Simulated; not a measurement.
# Simulated STM of W(100)-c(2x2)-Mn surface alloy, part 2 of 5

What would an STM show on W(100)-c(2x2)-Mn surface alloy at several biases?

Plane-wave DFT, PBE, built-in PAW (the session's first sound run).

So far, work function, upper face (eV): step 2 (relaxing the slab) 3.82.

## Step 3: Images and spectra

This step: plane-wave DFT, PBE, built-in PAW; Tersoff-Hamann images.

In the Tersoff-Hamann model the current follows the density of the states between the Fermi level and the bias, at the tip's place. That density is a faint tail, so the mesh is dense, empty bands are added and converged tightly, and narrow windows give the spectrum.

Input file input.yaml:

```yaml
crystal:
  lattice:
    - [4.4689148571, 0.0, 0.0]
    - [0.0, 4.4689148571, 0.0]
    - [0.0, 0.0, 23.62]
  atoms:
    - { symbol: W, position: [0.0, 0.0, 0.3598645216] }
    - { symbol: W, position: [0.5, 0.5, 0.3598645216] }
    - { symbol: W, position: [0.0, 0.5, 0.4267569856] }
    - { symbol: W, position: [0.5, 0.0, 0.4267569856] }
    - { symbol: W, position: [0.0, 0.0, 0.4929439949] }
    - { symbol: W, position: [0.5, 0.5, 0.4948677269] }
    - { symbol: W, position: [0.0, 0.5, 0.5628097218] }
    - { symbol: W, position: [0.5, 0.0, 0.5628097218] }
    - { symbol: W, position: [0.0, 0.0, 0.621516554] }
    - { symbol: Mn, position: [0.5, 0.5, 0.6287268198], spin: 3.5 }
magnetization:
  spin_polarized: true
kpoints:
  mp_grid: { grid: [14, 14, 1] }
hamiltonian:
  xc: pbe
scf:
  occupations: { method: fermi_dirac, width: 0.05 }
  convergence: { dr2_threshold: 1.0e-09 }
  n_extra_bands: 22
efield:
  axis: 3
  dipole_correction: true
  ramp_position: 0.97
  ramp_width: 0.06
output:
  band_densities:
    - { e_range: [-0.1, 0] }
    - { e_range: [-0.5, 0] }
    - { e_range: [-1.0, 0] }
    - { e_range: [0, 0.1] }
    - { e_range: [0, 0.5] }
    - { e_range: [0, 1.0] }
    - { e_range: [-2.0, -1.8] }
    - { e_range: [-1.8, -1.6] }
    - { e_range: [-1.6, -1.4] }
    - { e_range: [-1.4, -1.2] }
    - { e_range: [-1.2, -1.0] }
    - { e_range: [-1.0, -0.8] }
    - { e_range: [-0.8, -0.6] }
    - { e_range: [-0.6, -0.4] }
    - { e_range: [-0.4, -0.2] }
    - { e_range: [-0.2, 0.0] }
    - { e_range: [0.0, 0.2] }
    - { e_range: [0.2, 0.4] }
    - { e_range: [0.4, 0.6] }
    - { e_range: [0.6, 0.8] }
    - { e_range: [0.8, 1.0] }
    - { e_range: [1.0, 1.2] }
    - { e_range: [1.2, 1.4] }
    - { e_range: [1.4, 1.6] }
    - { e_range: [1.6, 1.8] }
    - { e_range: [1.8, 2.0] }
  band_residual_tolerance: 0.0001
  dos: { projected: true, e_range: [-5, 4] }
  write_potential: true
  write_density: true
  volumetric_format: npy
```

Launch:

```sh
> dft run input.yaml --threads 4 --pin off --max-ram 12288MiB --backend cpu --events-out ev --progress --plain --runs-dir out
```

Numbers of over 12 decimals in the logs are rounded to 6 here.

Log:

```text
[...]
Crystal: 10 atoms, lattice volume = 471.720 Å³
Basis set: ecut = 420 eV, 9263 PW (Γ)
Bands: 93, of which v1, the nominal top of the filled ones, is band 71 counted from 1 (70 counted from 0)
Symmetry: 8 space group operations
k-points: 36 of 196
[...]
Starting moments: Σ|m| = 3.5 μB on 1 of 10 sites
[...]
SCF iter   1: F=—  HF=-97359.344534 eV  |F-HF|=—  |Δ(HF+E_count)|=         —  Δρ=2.59e-2 (↑2.41e-2 ↓2.59e-2)  dr2=6.75e1  dr2_m=6.08e-1  M=4.476 μB ∫|m|=4.610 μB  β_m=1.00  ethr=3.10e-3  p=-0.000 e·Å  D=-4.68e-8 V/Å  ΔV_dip=0.00 eV  dr2_dipole=2.65e0  V_vac-E_F(+/−)=6.79/6.79 eV  ⟨swp⟩=9.2  Hψ=31802  notcnv=0  defer=75
[...]
SCF iter  19: F=-97353.009711 eV  HF=-97353.009711 eV  |F-HF|=3.49e-10  |Δ(HF+E_count)|=  1.89e-10  Δρ=1.36e-7 (↑1.36e-7 ↓9.23e-8)  dr2=2.25e-10  dr2_m=1.19e-11  M=4.260 μB ∫|m|=4.905 μB  ethr=1.00e-12  p=0.047 e·Å  D=1.80e-2 V/Å  ΔV_dip=-0.42 eV  dr2_dipole=2.82e-13  V_vac-E_F(+/−)=3.78/4.20 eV  ⟨swp⟩=17.0  Hψ=28457  notcnv=0
SCF 1 converged in 19 iterations: F = -97353.009711 eV  dr2 = 2.25e-10
[...]
NSCF: frozen V_eff on 6 k-points
efield: sawtooth ramp at fractional position 0.9700 (kept from the solve that this one continues, or follows in the run), width 0.0600; the density the first Hamiltonian is built on has a dipole p = 0.047 e·Å; the dipole correction subtracts the counter field D = 1.80e-2 V/Å, which shifts the + side's vacuum level by -0.42 eV against the − side's; the planar-averaged density in the ramp window peaks in size at 8.3e-7 e/Å³
SCF converged after 19 iterations
Magnetization: 4.2600 μB (72.6300 up, 68.3700 down)
Absolute magnetization: 4.9088 μB (∫|ρ↑−ρ↓|, with the PAW one-centre terms)
[...]
Per-site moments (μB) at R_I (Å): [(-0.00907606, 1.128864), (0.092985, 1.128864), (-0.020170, 1.124910), (-0.020170, 1.124910), (-0.00848489, 1.124910), (0.076085, 1.134799), (-0.068310, 1.084774), (-0.068310, 1.084774), (0.154834, 1.084774), (3.725936, 1.123404)]
Free energy (F): -97353.009711 eV
[...]
Internal energy: -97352.930570 eV  (E = F + TS)
E sigma→0 (E₀):  -97352.970140 eV
Entropy (-TS):   -0.079142 eV (-7.914 meV/atom)
Fermi energy:    4.696972 eV
Dipole field:    D = 0.017961 V/Å  (p = 0.046822 e·Å, saw-weighted, corrected)
Work function:   Φ+ = 3.7775 eV   Φ− = 4.2017 eV
[...]
--- Band table (eV; the first three rows and the last of 72) ---
  k-point 0 ↑: bands = [... 67 lower, 3.9015, 4.3709, 4.3887, 4.4292, 4.4292, 4.9840, 5.4164, 5.6582, ... 18 higher]
  k-point 1 ↑: bands = [... 67 lower, 3.9440, 4.0737, 4.3826, 4.3883, 4.7462, 4.9929, 5.3686, 5.3949, ... 18 higher]
  k-point 2 ↑: bands = [... 67 lower, 3.9289, 3.9703, 4.2978, 4.3512, 4.7519, 5.0715, 5.1927, 5.4089, ... 18 higher]
  k-point 35 ↓: bands = [... 67 lower, 4.4814, 4.7379, 5.1280, 5.1280, 5.3068, 5.6722, 5.7776, 5.8977, ... 18 higher]
--- Band densities, each state counted as filled ---
  window                                       electrons  max residual (eV)  cut levels
  e_range: [-0.1, 0]                 0.377551 + 0.336735             5.4e-6           0
  e_range: [-0.5, 0]                 2.535714 + 2.352041             5.4e-6           0
  e_range: [-1, 0]                   5.132653 + 4.102041             5.4e-6           0
  e_range: [0, 0.1]                  0.454082 + 0.698980             1.1e-5           0
  e_range: [0, 0.5]                  1.892857 + 2.418367             4.7e-5           0
  e_range: [0, 1]                    4.183673 + 5.632653             5.0e-5           0
  e_range: [-2, -1.8]                1.500000 + 1.505102             2.9e-6           0
  e_range: [-1.8, -1.6]              1.244898 + 0.959184             3.1e-6           0
  e_range: [-1.6, -1.4]              1.204082 + 1.188776             2.8e-6           0
  e_range: [-1.4, -1.2]              1.367347 + 1.096939             2.9e-6           0
  e_range: [-1.2, -1]                0.979592 + 1.091837             3.0e-6           0
  e_range: [-1, -0.8]                1.224490 + 0.530612             3.0e-6           0
  e_range: [-0.8, -0.6]              1.045918 + 0.887755             3.0e-6           0
  e_range: [-0.6, -0.4]              0.954082 + 0.668367             3.1e-6           0
  e_range: [-0.4, -0.2]              1.153061 + 1.147959             3.1e-6           0
  e_range: [-0.2, 0]                 0.755102 + 0.867347             5.4e-6           0
  e_range: [0, 0.2]                  0.887755 + 1.056122             4.2e-5           0
  e_range: [0.2, 0.4]                0.841837 + 0.989796             4.6e-5           0
  e_range: [0.4, 0.6]                0.408163 + 1.045918             5.0e-5           0
  e_range: [0.6, 0.8]                0.933673 + 1.229592             4.7e-5           0
  e_range: [0.8, 1]                  1.112245 + 1.311224             4.5e-5           0
  e_range: [1, 1.2]                  0.688776 + 1.198980             3.8e-5           0
  e_range: [1.2, 1.4]                0.959184 + 1.204082             4.3e-5           0
  e_range: [1.4, 1.6]                1.576531 + 1.484694             4.4e-5           0
  e_range: [1.6, 1.8]                1.214286 + 1.698980             3.2e-5           0
  e_range: [1.8, 2]                  1.198980 + 1.612245             3.2e-5           0
```

Elapsed: 4.4 min, on 4 threads of Arm Neoverse V1, shared host; peak memory 3.4 GiB.

This step gave:

* energy at zero smearing: -97352.9701 eV
* total moment: 4.260 μB
* work function, upper face: 3.777 eV
* work function, lower face: 4.202 eV
* dipole along the normal: 0.04682 e·Å
* decay constant at -0.1 V: 1.028 Å⁻¹
* decay constant at -0.5 V: 1.038 Å⁻¹
* decay constant at -1 V: 1.074 Å⁻¹
* decay constant at +0.1 V: 0.9242 Å⁻¹
* decay constant at +0.5 V: 0.9292 Å⁻¹
* decay constant at +1 V: 0.9351 Å⁻¹
* step between the vacuum levels: -0.4242 eV

Tip height over the top atom over a1 and a2. Constant current at the density 9.036e-06 e/Å^3, sample bias -0.1 V, tip polarisation 0.4 along the up spin.

Ten even steps from '_' (3.983 Å) to '@' (4.049 Å), each cell a mean:
```
____________________________________________________________
____________________________________________________________
__________________..........................________________
______________......::::::::::::::::::::::......____________
____________....::::--------======--------::::....__________
__________....::----====++++++++++++++====----::....________
________....::----==++++**************++++==----::....______
________..::::--==++****######%%######****++==--::::..______
________..::--==++++**##%%%%@@@@@@%%%%##**++++==--::..______
______....::--==++**##%%%%@@@@@@@@@@%%%%##**++==--::....____
______....::--==++**##%%%%@@@@@@@@@@%%%%##**++==--::....____
______....::--==++**##%%%%@@@@@@@@@@%%%%##**++==--::....____
________..::--==++****##%%%%@@@@@@%%%%##****++==--::..______
________..::::--==++**####%%%%%%%%%%####**++==--::::..______
________....::----==++++****######****++++==----::....______
__________..::::----==++++++++++++++++++==----::::..________
__________......::::----==============----::::......________
____________......::::::::::------::::::::::......__________
________________..............::..............______________
____________________________......__________________________
____________________________________________________________
____________________________________________________________
```
Columns: a1 from 0 to 0.967; rows upwards: a2 from 0 to 0.967.

Tip height over the top atom over a1 and a2. Constant current at the density 3.996e-05 e/Å^3, sample bias -0.5 V, tip polarisation 0.4 along the up spin.

Values in Å, 12 rows by 16 columns, each cell a mean:
```
3.92 3.92 3.93 3.94 3.96 3.97 3.98 3.99 3.99 3.99 3.98 3.96 3.95 3.94 3.92 3.92
3.93 3.93 3.94 3.96 3.97 3.99 4.00 4.01 4.01 4.00 3.99 3.98 3.97 3.95 3.94 3.93
3.94 3.95 3.96 3.98 4.00 4.01 4.03 4.03 4.04 4.03 4.02 4.01 3.99 3.97 3.96 3.95
3.96 3.97 3.98 4.00 4.02 4.04 4.05 4.06 4.06 4.06 4.05 4.03 4.01 3.99 3.98 3.97
3.98 3.98 4.00 4.02 4.04 4.06 4.07 4.08 4.08 4.08 4.07 4.05 4.03 4.01 3.99 3.98
3.98 3.99 4.01 4.03 4.05 4.07 4.08 4.09 4.09 4.09 4.08 4.06 4.04 4.02 4.00 3.99
3.98 3.99 4.00 4.02 4.05 4.07 4.08 4.09 4.09 4.09 4.07 4.06 4.04 4.01 4.00 3.99
3.97 3.98 3.99 4.01 4.03 4.05 4.07 4.08 4.08 4.07 4.06 4.04 4.02 4.00 3.99 3.98
3.96 3.96 3.97 3.99 4.01 4.03 4.04 4.05 4.05 4.05 4.04 4.02 4.00 3.98 3.97 3.96
3.94 3.94 3.95 3.97 3.99 4.00 4.01 4.02 4.02 4.02 4.01 4.00 3.98 3.96 3.95 3.94
3.92 3.93 3.94 3.95 3.96 3.98 3.99 4.00 4.00 3.99 3.99 3.97 3.96 3.94 3.93 3.92
3.91 3.92 3.93 3.94 3.95 3.97 3.98 3.98 3.99 3.98 3.97 3.96 3.95 3.93 3.92 3.91
```
Columns: a1 from 0 to 0.967; rows upwards: a2 from 0 to 0.967.

Tip height over the top atom over a1 and a2. Constant current at the density 1.306e-03 e/Å^3, sample bias -1 V.

Ten even steps from '_' (2.34 Å) to '@' (2.74 Å), each cell a mean:
```
______________................::................____________
____________..........::::::::::::::::::..........__________
__________......::::::::--------------::::::::......________
______........::::------==============------::::........____
____......::::------====++++++++++++++====------::::......__
........::::----====++++**************++++====----::::......
......::::----==++++****##############****++++==----::::....
......::::--====++**####%%%%%%%%%%%%%%####**++====--::::....
....::::----==++**####%%%%@@@@@@@@@@%%%%####**++==----::::..
....::::--====++**##%%%%@@@@@@@@@@@@@@%%%%##**++====--::::..
....::::--==++++**##%%%%@@@@@@@@@@@@@@%%%%##**++++==--::::..
....::::--====++**##%%%%@@@@@@@@@@@@@@%%%%##**++====--::::..
....::::----==++**####%%%%@@@@@@@@@@%%%%####**++==----::::..
......::::--==++++**####%%%%%%%%%%%%%%####**++++==--::::....
......::::----==++++**########%%########**++++==----::::....
........::::----==++++******######******++++==----::::......
____......::::----====++++++++++++++++++====----::::......__
______......::::::----==================----::::::......____
________........::::::------------------::::::........______
____________........::::::::::::::::::::::........__________
______________............::::::::::............____________
________________..............................______________
```
Columns: a1 from 0 to 0.967; rows upwards: a2 from 0 to 0.967.

Tip height over the top atom over a1 and a2. Constant current at the density 6.142e-05 e/Å^3, sample bias -1 V, tip polarisation 0.4 along the up spin.

Ten even steps from '_' (3.79 Å) to '@' (4.17 Å), each cell a mean:
```
________....::::------==================------::::....______
______......::::----======++++++++++======----::::......____
____......::::----====++++++++++++++++++====----::::......__
......::::----====++++++**************++++++====----::::....
::::::::----====++++******##########******++++====----::::::
::--------====++******########%%########******++====--------
------====++++****######%%%%%%%%%%%%%%######****++++====----
========++++****####%%%%%%@@@@@@@@@@%%%%%%####****++++======
======++++****####%%%%%%@@@@@@@@@@@@@@%%%%%%####****++++====
====++++++****####%%%%@@@@@@@@@@@@@@@@@@%%%%####****++++++==
====++++++****####%%%%@@@@@@@@@@@@@@@@@@%%%%####****++++++==
====++++++****####%%%%@@@@@@@@@@@@@@@@@@%%%%####****++++++==
======++++****####%%%%@@@@@@@@@@@@@@@@@@%%%%####****++++====
========++++****####%%%%%%@@@@@@@@@@%%%%%%####****++++======
------====++++****####%%%%%%%%%%%%%%%%%%####****++++====----
--------====++++****######%%%%%%%%%%######****++++====------
::::::------==++++++****##############****++++++==------::::
....::::::----====++++******************++++====----::::::..
........::::----====++++++++******++++++++====----::::......
______....::::------====++++++++++++++====------::::....____
________....::::----==========++==========----::::....______
__________....::::----==================----::::....________
```
Columns: a1 from 0 to 0.967; rows upwards: a2 from 0 to 0.967.

Density over a1 and a2. Constant height 4 Å over the top atom, sample bias +0.1 V, tip polarisation 0.4 along the up spin.

Ten even steps from '_' (3.73 × 1e-5 e/Å³) to '@' (4.27 × 1e-5 e/Å³), each cell a mean:
```
@@@@@@%%%%##**++==--::..______________..::--==++**##%%%%@@@@
@@@@%%%%##**++====--::..______________..::--====++**##%%%%@@
%%%%####****++==--::::..______________..::::--==++****####%%
##******++++==----::....______________....::----==++++******
++++++++====----::....__________________....::----====++++++
======------::::......__________________......::::------====
::::::::::::......__________________________......::::::::::
..............__________________________________............
____________________________________________________________
____________________________________________________________
____________________________________________________________
____________________________________________________________
____________________________________________________________
............______________________________________..........
::::::::::........__________________________........::::::::
----------::::::....______________________....::::::--------
++++++====----::::....__________________....::::----====++++
********++++==--::::....______________....::::--==++++******
########**++++==--::....______________....::--==++++**######
@@%%%%%%##**++==----::..______________..::----==++**##%%%%%%
@@@@@@%%%%##**++==--::..______________..::--==++**##%%%%@@@@
@@@@@@%%%%##**++==--::..______________..::--==++**##%%%%@@@@
```
Columns: a1 from 0 to 0.967; rows upwards: a2 from 0 to 0.967.

(Continued in part 3 of 5.)

[Logs are printed without paths, hosts, clocks, repeated set-up lines and the standing remarks that a program may print on its own settings, such as how far it seeks lower states.]

[Hosts, paths, dates, database ids (printed as entryN), source tags and the programs' standing remarks are cut or masked in the printed files.]
